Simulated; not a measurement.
## A low-energy model for NaPrSe2 (R-3m): bands, U and J

How strongly is the local Coulomb interaction screened in NaPrSe2 (R-3m)?

Calculated with an electronic-structure code; non-magnetic LDA, then constrained RPA, plane waves, PAW.

### Step 1. The starting structure

It takes space group R-3m (No. 166, trigonal). Conventional cell: a = 4.303 Å, b = 4.303 Å, c = 20.791 Å, α = 90.00°, β = 90.00°, γ = 120.00°. Nearest to Na lie 6 Se at 3.07 Å. Nearest to Pr lie 6 Se at 2.99 Å. Nearest to Se lie 3 Pr at 2.99 Å and 3 Na at 3.07 Å. Farther neighbours and most contacts between anions are not listed.

The cell and positions are those that the Materials Project relaxed with its own functionals (PBE, PBE+U or r2SCAN), kept fixed. At the settings of the band run the largest force is still 0.60 eV/Å. Spin-orbit coupling is left out unless a step names it. The default PAW set here is soft_2. Its files were made with PBE.

### Step 2. LDA bands and orbital weights

This step: DFT, LDA, plane waves, PAW.

Input file input.yaml:

```yaml
crystal:
  lattice:
    - [2.98688984, 6.02968379, 2.98688984]
    - [2.98688984, 2.98688984, 6.02968379]
    - [6.02968379, 2.98688984, 2.98688984]
  atoms:
    - { symbol: Na, position: [0.5, 0.5, 0.5] }
    - { symbol: Pr, position: [0.0, 0.0, 0.0] }
    - { symbol: Se, position: [0.74673328, 0.74673328, 0.74673328] }
    - { symbol: Se, position: [0.25326672, 0.25326672, 0.25326672] }
kpoints:
  mp_grid: { grid: [8, 8, 8] }
  band_path:
    path:
      - [[0.0, 0.0, 0.0], [0.5, 0.5, 0.5], [0.81191377, 0.18808623, 0.5]]
      - [[0.5, -0.18808623, 0.18808623], [0.5, 0.0, 0.0], [0.0, 0.0, 0.0], [0.34404312, -0.34404312, 0.0]]
      - [[0.65595688, 0.0, 0.34404312], [0.5, 0.0, 0.5], [0.0, 0.0, 0.0]]
    npoints: 10
hamiltonian:
  xc: lda
scf:
  occupations: { method: gaussian, width: 0.08 }
  n_extra_bands: 21
  max_iter: 150
output:
  eigenvalues: true
  forces: true
  stress: true
  fatbands: true
  write_density: true
  write_potential: true
  elf: true
  volumetric_format: npy
```

Launch:

```console
> dft run input.yaml --threads 4 --pin off --max-ram 9216MiB --backend cpu --events-out ev --progress --plain --runs-dir out
```

Numbers of over 12 decimals in the logs are rounded to 6 here.

The program printed:

```text
basis.fft_grid_basis auto: the FFT boxes are laid along the combinations [[1, -1, 0], [0, 1, 0], [0, -1, 1]] of the cell's own vectors, 4.303, 7.362 and 4.303 Å long. The dense box has 30×50×30 points. Along the cell's own vectors, as sized, it would have 50×50×50, 2.78 times as many. Of the 12 symmetry operations that the crystal satisfies within crystal.symmetry.tolerance (time reversal apart; of a slab, those that [...]
Pr: projections on atomic orbitals take those of the free atom [Kr 4d10] 4f3 5s2 5p6 5d0 6s2, of charge +0.00 (hamiltonian.pseudopotentials.projection_atoms); the dataset's partial waves leave at most 1.4e-3 of an orbital's norm unspanned inside its sphere
scf.n_extra_bands = 21 over 27 filled bands (N_el = 54.0): the run solves 48 bands
Engine: dft, aarch64-unknown-linux-gnu
Pseudopotentials: kind: paw
Pseudopotential: Na, paw, valence charge 9, recommended cutoff 420 eV (normal), Na.paw
Pseudopotential: Pr, paw, valence charge 13, recommended cutoff 420 eV (normal), Pr.paw
Pseudopotential: Se, paw, valence charge 16, recommended cutoff 420 eV (normal), Se.paw
Functional definition: SPW92
  exchange = slater_x
  correlation = pw_c
Crystal: 4 atoms, lattice volume = 111.135 Å³
Basis set: ecut = 420 eV, 2159 PW (Γ), FFT grids on a1−a2, a2, −a2+a3
Bands: 48, of which v1, the nominal top of the filled ones, is band 27 counted from 1 (26 counted from 0)
Symmetry: 12 space group operations
Space group: R-3m (ITA 166), of the structure as read, at distance tolerance 4.8e-5 Å
k-points: 65 of 512
Non-local potential: Na, projectors of the file, l = 0: 3, l = 1: 2, l = 2: 1
Non-local potential: Pr, projectors of the file, l = 0: 3, l = 1: 2, l = 2: 2, l = 3: 3
Non-local potential: Se, projectors of the file, l = 0: 2, l = 1: 2, l = 2: 3, l = 3: 1
PAW form: soft (Blöchl's): semilocal exchange-correlation on the pseudo side does not see the compensation charge
PAW frozen core: Na, regenerated for the run's functional, and the local potential with it (the file was generated under x = pbe(κ = 0.804, μ = 0.219515), c = pbe(β = 0.066725))
PAW frozen core: Pr, regenerated for the run's functional, and the local potential with it (the file was generated under x = pbe(κ = 0.804, μ = 0.219515), c = pbe(β = 0.066725))
PAW frozen core: Se, regenerated for the run's functional, and the local potential with it (the file was generated under x = pbe(κ = 0.804, μ = 0.219515), c = pbe(β = 0.066725))
PAW one-centre angular grid: Na, 110 points (default); XC on 64 Gauss nodes
PAW one-centre angular grid: Pr, 590 points (default); XC on 64 Gauss nodes
PAW one-centre angular grid: Se, 590 points (default); XC on 64 Gauss nodes
Initial density: superposition of atomic densities (neutral atoms: chi_scale 0, normalization atom), corrected by the library's trained network
Initial wavefunctions: pseudopotential atomic-orbital guess
Functional: x = slater, c = lda
SCF iter   1: F=—  HF=-18990.783669 eV  |F-HF|=—  |Δ(HF+E_count)|=         —  Δρ=7.66e-3  dr2=3.22e-2  ethr=1.77e-3  ⟨swp⟩=5.4  Hψ=12453  notcnv=0  defer=235
preconditioner: auto → LDOS  [metal: Δε(μ)=0.000 eV  Ē_g=9.347 eV  σ=0.080 eV  W_gap=0.00  n_scr=28 (ndim 8)  ℏωp=14.9 eV  f_vac=0.037  D(μ)=38.43/eV (n_scr^D=922)  β→1.0]
SCF iter   2: F=—  HF=-18990.833021 eV  |F-HF|=—  |Δ(HF+E_count)|=   4.94e-2  Δρ=2.70e-2  dr2=2.93e-1  ethr=5.96e-5  ⟨swp⟩=2.0  Hψ=6140  notcnv=0  defer=547
SCF iter   3: F=—  HF=-18990.988431 eV  |F-HF|=—  |Δ(HF+E_count)|=   1.55e-1  Δρ=5.06e-2  dr2=1.01e0  ethr=5.96e-5  ⟨swp⟩=2.0  Hψ=4374  notcnv=0  defer=547  recentre
SCF iter   4: F=—  HF=-18990.781991 eV  |F-HF|=—  |Δ(HF+E_count)|=   2.06e-1  Δρ=7.60e-3  dr2=1.67e-2  ethr=5.96e-5  ⟨swp⟩=2.0  Hψ=4260  notcnv=0  defer=519
SCF iter   5: F=—  HF=-18990.774872 eV  |F-HF|=—  |Δ(HF+E_count)|=   7.12e-3  Δρ=3.03e-3  dr2=3.50e-3  ethr=3.10e-5  ⟨swp⟩=1.0  Hψ=3100  notcnv=0  defer=421
SCF iter   6: F=—  HF=-18990.773821 eV  |F-HF|=—  |Δ(HF+E_count)|=   1.05e-3  Δρ=1.90e-3  dr2=2.11e-3  ethr=6.47e-6  ⟨swp⟩=1.0  Hψ=2538  notcnv=0  defer=421
SCF iter   7: F=—  HF=-18990.773886 eV  |F-HF|=—  |Δ(HF+E_count)|=   6.41e-5  Δρ=2.04e-3  dr2=1.75e-3  ethr=3.91e-6  ⟨swp⟩=1.0  Hψ=2538  notcnv=0  defer=421
SCF iter   8: F=—  HF=-18990.773590 eV  |F-HF|=—  |Δ(HF+E_count)|=   2.96e-4  Δρ=1.53e-3  dr2=1.17e-3  ethr=3.24e-6  ⟨swp⟩=1.0  Hψ=2538  notcnv=0  defer=421
SCF iter   9: F=—  HF=-18990.773183 eV  |F-HF|=—  |Δ(HF+E_count)|=   4.07e-4  Δρ=7.82e-4  dr2=3.71e-4  ethr=2.17e-6  ⟨swp⟩=1.1  Hψ=2545  notcnv=0  defer=421
SCF iter  10: F=—  HF=-18990.773225 eV  |F-HF|=—  |Δ(HF+E_count)|=   4.25e-5  Δρ=1.12e-3  dr2=4.94e-4  ethr=6.87e-7  ⟨swp⟩=1.1  Hψ=2542  notcnv=0  defer=421
SCF iter  11: F=—  HF=-18990.773138 eV  |F-HF|=—  |Δ(HF+E_count)|=   8.72e-5  Δρ=3.51e-4  dr2=4.63e-5  ethr=6.87e-7  ⟨swp⟩=1.0  Hψ=2538  notcnv=0  defer=421
SCF iter  12: F=—  HF=-18990.773126 eV  |F-HF|=—  |Δ(HF+E_count)|=   1.21e-5  Δρ=6.55e-5  dr2=1.86e-6  ethr=8.58e-8  ⟨swp⟩=1.0  Hψ=2603  notcnv=0  defer=400
SCF iter  13: F=—  HF=-18990.773125 eV  |F-HF|=—  |Δ(HF+E_count)|=   3.71e-7  Δρ=2.17e-5  dr2=2.18e-7  ethr=3.45e-9  ⟨swp⟩=2.1  Hψ=4284  notcnv=0  defer=400
SCF iter  14: F=-18990.773125 eV  HF=-18990.773125 eV  |F-HF|=1.70e-8  |Δ(HF+E_count)|=   3.39e-8  Δρ=5.19e-6  dr2=1.63e-8  ethr=1.85e-10  ⟨swp⟩=13.8  Hψ=21491  notcnv=0
SCF 1 converged in 14 iterations: F = -18990.773125 eV  dr2 = 1.63e-8
  greatest PAW one-centre occupation: 1.000 electrons in one spin orbital (limit 2), on the Se atom at site 3 (counted from 0), in its partial waves of l = 2
NSCF: frozen V_eff on 73 k-points
SCF converged after 14 iterations
Free energy (F): -18990.773125 eV
Harris-Foulkes:  -18990.773125 eV  (|F-HF|=1.70e-8)
Internal energy: -18990.648360 eV  (E = F + TS)
E sigma→0 (E₀):  -18990.710742 eV
Entropy (-TS):   -0.124766 eV (-31.191 meV/atom)
Fermi energy:    7.829637 eV
--- Per-component energies (eV) ---
  E_band       = -1040.853236
  E_kinetic    = 702.283448
  E_local      = -7078.274592  (includes V_loc(G=0)·N_el)
  E_nonlocal   = -995.937957
  E_hartree    = 3219.698226
  E_xc         = -467.476079
  E_vxc        = -491.921972  (∫ρ·V_xc dr)
  E_paw        = -9360.428984  (= ΣΔE_a)
  E_vpaw       = 383.604395  (= ΣTr[D̂ρ^β])
  E_aug_tail   = -0.001236  (compensation charges beyond the density's cutoff)
  E_ewald      = -5015.657294
  E_core_change = 5.146107  (= ΣΔE_core)
  E_smearing   = -0.124766  (= −TS)
  E_closure    = -0.000000  (closes the sum)
  Σ components = -18990.773125   (vs F -18990.773125, Δ=0.00e0)
--- Forces (eV/Å), atoms counted from 1 ---
  atom   1  Na     0.00000000    -0.00000000     0.00000000
  atom   2  Pr     0.00000000    -0.00000000    -0.00000000
  atom   3  Se    -0.34552954    -0.34552954    -0.34552954
  atom   4  Se     0.34552954     0.34552954     0.34552954
  max |Σ_I F_I| component: 1.67e-16 eV/Å
--- Stress (GPa, compression-positive) ---
       -4.881351       0.148196       0.148196
        0.148196      -4.881351       0.148196
        0.148196       0.148196      -4.881351
  P = ⅓ Tr σ = -4.8814 GPa (-48.814 kbar)
--- Band table (eV; the first three rows and the last of 65) ---
  k-point 0: bands = [... 23 lower, 6.0966, 6.1136, 6.1136, 7.8363, 7.9034, 7.9034, 8.0048, 8.3520, ... 17 higher]
  k-point 1: bands = [... 23 lower, 5.6230, 6.0257, 6.1342, 7.8411, 7.8985, 7.9015, 7.9885, 8.1343, ... 17 higher]
  k-point 2: bands = [... 23 lower, 5.0212, 5.8798, 5.9436, 7.8492, 7.8851, 7.8923, 7.9446, 7.9758, ... 17 higher]
  k-point 64: bands = [... 23 lower, 5.0317, 6.0019, 6.0019, 7.8202, 7.9014, 7.9014, 8.0048, 8.1461, ... 17 higher]
```

The job ended after 13 s (4 threads of Arm Neoverse V1, shared host; peak memory 0.63 GiB; 48 s of CPU time).

Reading the cycles: dr2 is the Hartree energy of the density residual (eV), the measure of convergence; HF is the Harris–Foulkes estimate of the energy, which meets the free energy F at convergence.

Numbers from this step:

* pressure: -4.881 GPa

Electronic bands along the path, in eV, zero at the Fermi level:

```tsv
point	band 23	band 24	band 25	band 26	band 27	band 28	band 29	band 30
Γ	-2.88	-1.73	-1.72	-1.72	0.01	0.07	0.07	0.18
halfway	-2.84	-2.27	-1.77	-1.77	0.00	0.07	0.07	0.18
T	-2.80	-2.80	-1.83	-1.83	-0.01	0.07	0.07	0.18
halfway	-2.84	-2.40	-2.36	-1.88	-0.01	0.05	0.07	0.11
H2	-3.20	-2.95	-2.44	-2.09	0.00	0.01	0.02	0.07
jump to H0	-3.20	-2.95	-2.44	-2.09	0.00	0.01	0.02	0.07
halfway	-3.03	-2.58	-2.57	-2.36	0.00	0.01	0.06	0.07
L	-3.19	-2.88	-2.24	-2.00	0.01	0.01	0.05	0.09
halfway	-3.04	-2.81	-1.95	-1.89	0.02	0.06	0.06	0.11
Γ	-2.88	-1.73	-1.72	-1.72	0.01	0.07	0.07	0.18
halfway	-3.13	-2.68	-2.28	-1.98	0.02	0.03	0.07	0.10
S0	-3.25	-2.88	-2.51	-2.11	0.00	0.01	0.02	0.07
jump to S2	-3.25	-2.88	-2.51	-2.11	0.00	0.01	0.02	0.07
halfway	-2.94	-2.73	-2.46	-2.01	0.00	0.01	0.06	0.06
F	-2.73	-2.52	-2.19	-2.19	-0.01	0.01	0.05	0.09
halfway	-3.04	-2.78	-1.98	-1.80	0.01	0.05	0.07	0.12
Γ	-2.88	-1.73	-1.72	-1.72	0.01	0.07	0.07	0.18
```

Of the projections kept (Pr 5d, Pr 4f, Se 4p), the largest for each band there; the rest of the weight can lie on other orbitals:

```tsv
point	band 23	band 24	band 25	band 26	band 27	band 28	band 29	band 30
Γ	Se 4p 0.67	Se 4p 0.75	Se 4p 0.76	Se 4p 0.76	Pr 4f 0.99	Pr 4f 1.00	Pr 4f 1.00	Pr 4f 1.00
T	Se 4p 0.66	Se 4p 0.66	Se 4p 0.79	Se 4p 0.79	Pr 4f 0.99	Pr 4f 1.00	Pr 4f 1.00	Pr 4f 1.00
H2	Se 4p 0.75	Se 4p 0.87	Se 4p 0.82	Se 4p 0.89	Pr 4f 0.96	Pr 4f 0.95	Pr 4f 0.96	Pr 4f 0.99
H0	Se 4p 0.75	Se 4p 0.87	Se 4p 0.82	Se 4p 0.89	Pr 4f 0.96	Pr 4f 0.95	Pr 4f 0.96	Pr 4f 0.99
L	Se 4p 0.75	Se 4p 0.72	Se 4p 0.91	Se 4p 0.86	Pr 4f 1.00	Pr 4f 0.98	Pr 4f 0.99	Pr 4f 1.00
Γ	Se 4p 0.67	Se 4p 0.75	Se 4p 0.76	Se 4p 0.76	Pr 4f 0.99	Pr 4f 1.00	Pr 4f 1.00	Pr 4f 1.00
```

Valence density in the ac plane of the conventional cell at fractional y = 0.000, with atoms of Na and Pr and Se within 0.2 Å of it. It is the smooth field of the valence electrons, not physical close to the nuclei.

Ten steps, logarithmic in the rise over the least value, from '_' (0 e/Å³) to '@' (21 e/Å³), each cell a mean:
```
++++==::..__________..--==++
....______..........____....
____________......__________
____________________________
......__________________....
@@##==::..__________..--++%%
@@##==::..________....--++%%
........__........____......
__________........__________
__________..........________
____________......__________
%%**--________________..++##
##++::________________..==**
__________........__________
__________..........________
__________........__________
::::....____......__......::
@@##==::..________....--**@@
##**--::..__________..::==##
....______________________..
____________________________
__________........__________
::::................__....::
++++==--..__________::--++++
```
Columns run along a (4.3 Å), rows up along c (20.8 Å), edges of the conventional cell, whose origin can differ from the input's. Atoms in or near the plane, at fractional coordinates: Na at (0.00, 0.50), Pr at (0.00, 0.00), Se at (0.00, 0.75), Se at (0.00, 0.25).

ELF in the ac plane of the conventional cell at fractional y = 0.000, with atoms of Na and Pr and Se within 0.2 Å of it. It is the smooth field of the valence electrons, not physical close to the nuclei.

Values, 24 rows by 14 columns, each cell a mean:
```
0.71 0.78 0.72 0.46 0.18 0.19 0.31 0.35 0.26 0.16 0.28 0.60 0.77 0.75
0.26 0.21 0.16 0.22 0.41 0.62 0.70 0.72 0.67 0.54 0.31 0.17 0.18 0.24
0.03 0.04 0.12 0.29 0.47 0.59 0.63 0.64 0.62 0.55 0.39 0.20 0.07 0.03
0.11 0.10 0.08 0.08 0.09 0.11 0.11 0.11 0.11 0.10 0.08 0.07 0.09 0.11
0.69 0.67 0.59 0.46 0.25 0.09 0.03 0.02 0.05 0.16 0.35 0.53 0.63 0.68
0.49 0.65 0.78 0.78 0.68 0.41 0.13 0.07 0.24 0.56 0.74 0.79 0.74 0.56
0.48 0.64 0.76 0.74 0.57 0.28 0.09 0.06 0.15 0.41 0.66 0.76 0.73 0.55
0.65 0.60 0.48 0.29 0.15 0.13 0.19 0.21 0.16 0.12 0.20 0.38 0.55 0.63
0.14 0.12 0.09 0.09 0.13 0.19 0.25 0.27 0.23 0.16 0.11 0.09 0.10 0.13
0.05 0.07 0.15 0.31 0.46 0.56 0.60 0.61 0.59 0.52 0.40 0.23 0.10 0.05
0.09 0.06 0.08 0.23 0.45 0.61 0.67 0.69 0.65 0.55 0.35 0.14 0.06 0.08
0.43 0.51 0.33 0.07 0.06 0.15 0.20 0.21 0.18 0.11 0.04 0.16 0.46 0.48
0.43 0.44 0.25 0.06 0.11 0.23 0.30 0.31 0.27 0.18 0.07 0.12 0.36 0.45
0.04 0.05 0.11 0.28 0.51 0.65 0.71 0.72 0.69 0.60 0.41 0.19 0.07 0.04
0.05 0.07 0.14 0.27 0.40 0.48 0.53 0.54 0.51 0.45 0.34 0.20 0.10 0.05
0.22 0.18 0.12 0.09 0.10 0.17 0.24 0.26 0.21 0.13 0.09 0.09 0.15 0.20
0.71 0.68 0.59 0.40 0.20 0.13 0.15 0.16 0.14 0.15 0.28 0.49 0.64 0.70
0.37 0.58 0.76 0.76 0.63 0.34 0.10 0.06 0.19 0.49 0.71 0.78 0.70 0.46
0.62 0.72 0.79 0.76 0.64 0.36 0.11 0.06 0.21 0.51 0.72 0.79 0.77 0.66
0.60 0.56 0.48 0.34 0.16 0.05 0.02 0.02 0.03 0.09 0.24 0.41 0.52 0.58
0.06 0.06 0.06 0.09 0.15 0.19 0.19 0.19 0.19 0.17 0.12 0.08 0.06 0.06
0.03 0.05 0.13 0.31 0.52 0.65 0.69 0.70 0.68 0.60 0.43 0.21 0.08 0.03
0.40 0.34 0.23 0.20 0.34 0.55 0.66 0.68 0.63 0.46 0.26 0.20 0.29 0.38
0.63 0.77 0.79 0.54 0.19 0.13 0.23 0.26 0.18 0.13 0.33 0.69 0.81 0.71
```
Columns run along a (4.3 Å), rows up along c (20.8 Å), edges of the conventional cell, whose origin can differ from the input's. Atoms in or near the plane, at fractional coordinates: Na at (0.00, 0.50), Pr at (0.00, 0.00), Se at (0.00, 0.75), Se at (0.00, 0.25).

(Continued in part 2 of 2.)

[Paths, hosts, dates, memory and timing lines, banners, echoed tables and standing remarks are left out of the program output.]

[Logs are printed without paths, hosts, clocks, repeated set-up lines and the standing remarks that a program may print on its own settings, such as how far it seeks lower states.]

[Runs of the session that timed out or met a known fault of the program may be left out.]

[Hosts, paths, dates, database ids (printed as entryN), source tags and the programs' standing remarks are cut or masked in the printed files.]
